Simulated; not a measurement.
# InB2 (built on the sites of a database entry of YAl2), mode at Γ of 503.1i cm⁻¹, pattern of space group no. 216: energy from the parent against largest atomic shift, fitted and tested on a withheld row

System: InB2 (built on the sites of a database entry of YAl2), mode at Γ of 503.1i cm⁻¹, pattern of space group no. 216, 2 In and 4 B in the cell. Cell as run: a = 4.662, b = 4.662, c = 4.662 Å, angles 60.0, 60.0, 60.0°, 6 atoms. From the study “What InB2 (built on the sites of a database entry of YAl2) distorts into”.

Method: DFT PBEsol, scalar-relativistic, plane waves, norm-conserving pseudopotentials. Settings shared by all rows: cutoff 1034.03 eV, Methfessel-Paxton occupations, smearing width 0.2 eV. Each path keeps the symmetry of its pattern, so a lower phase may lie along a pattern not tried. The starting cell was built on a prototype and not taken from a measurement, so the phase need not exist.

Results; the value marked ? is withheld:

| largest atomic shift (Å) | energy from the parent (meV/atom) |
| --- | --- |
| 0 | 0 |
| 0.04 | -5 |
| 0.08 | -21 |
| 0.14 | -60 |
| 0.22 | -129 |
| 0.32 | ? |
| 0.45 | -41 |
| 0.6 | 1116 |

**Question.** Choose a law, fit it, and give the withheld energy from the parent (largest atomic shift = 0.32 Å).

**Law.** Measured from the parent, where it is zero, the energy is expanded in even powers of the amplitude, as for a mode whose two signs are alike. In symbols, E = c2 u² + c4 u⁴ + c6 u⁶, with energy from the parent in meV/atom.

**Fit.** Least squares on 6 rows gives c2 = -3288.91, c4 = 12021.6 and c6 = 15903.7.

```
largest atomic shift (Å)  computed     fit  computed − fit
                    0.04        -5    -5.2             0.2
                    0.08       -21   -20.6            -0.4
                    0.14       -60   -59.7            -0.3
                    0.22      -129  -129.2             0.2
                    0.45       -41   -41.0             0.0
                     0.6      1116  1116.0             0.0
```

The quadratic term is negative, so the parent is unstable along this mode; the fit's minimum lies at u = 0.335 Å, 195 meV/atom down.

**Prediction.** At largest atomic shift = 0.32 Å the law predicts -193.7 meV/atom. The computed value is -195 meV/atom, 1.3 below the prediction. The row lies between fitted rows, so this is an interpolation. The miss is 5.4 times the rms residual of the fit, 0.3.

Wall times in the study that this comes from, which may hold more runs than are used here (PBEsol, InB2, cutoff 1034 eV), all on 8 threads of Intel Xeon Platinum 8488C (Sapphire Rapids), shared host:

| run | atoms | k-mesh | runs | wall time |
| --- | --- | --- | --- | --- |
| SCF | 6 | 6×6×6 | 1 | 0.54 s |
| cell relaxation | 6 | 6×6×6 | 1 | 2.5 s |
| cell relaxation | 6 | 10×10×10 | 2 | 4.2 to 21 s each |
| cell relaxation | 6 | 12×12×12 | 4 | 7.4 s to 6 min each |
| DFPT phonons | 6 | 12×12×12 | 1 | 65 s |
| SCF | 6 | 12×12×12 | 32 | 1.7 to 11 s each |
| DFPT phonons | 6 | 10×10×10 | 1 | 93 s |
| cell relaxation | 6 | 9×9×9 | 1 | 37 s |
| DFPT phonons | 6 | 9×9×9 | 1 | 3.8 min |
| cell relaxation | 3 | 12×12×14 | 1 | 8.5 s |
| DFPT phonons | 3 | 12×12×14 | 1 | 32 s |

[Logs are printed without paths, hosts, clocks, repeated set-up lines and the standing remarks that a program may print on its own settings, such as how far it seeks lower states.]

[Hosts, paths, dates, database ids (printed as entryN), source tags and the programs' standing remarks are cut or masked in the printed files.]
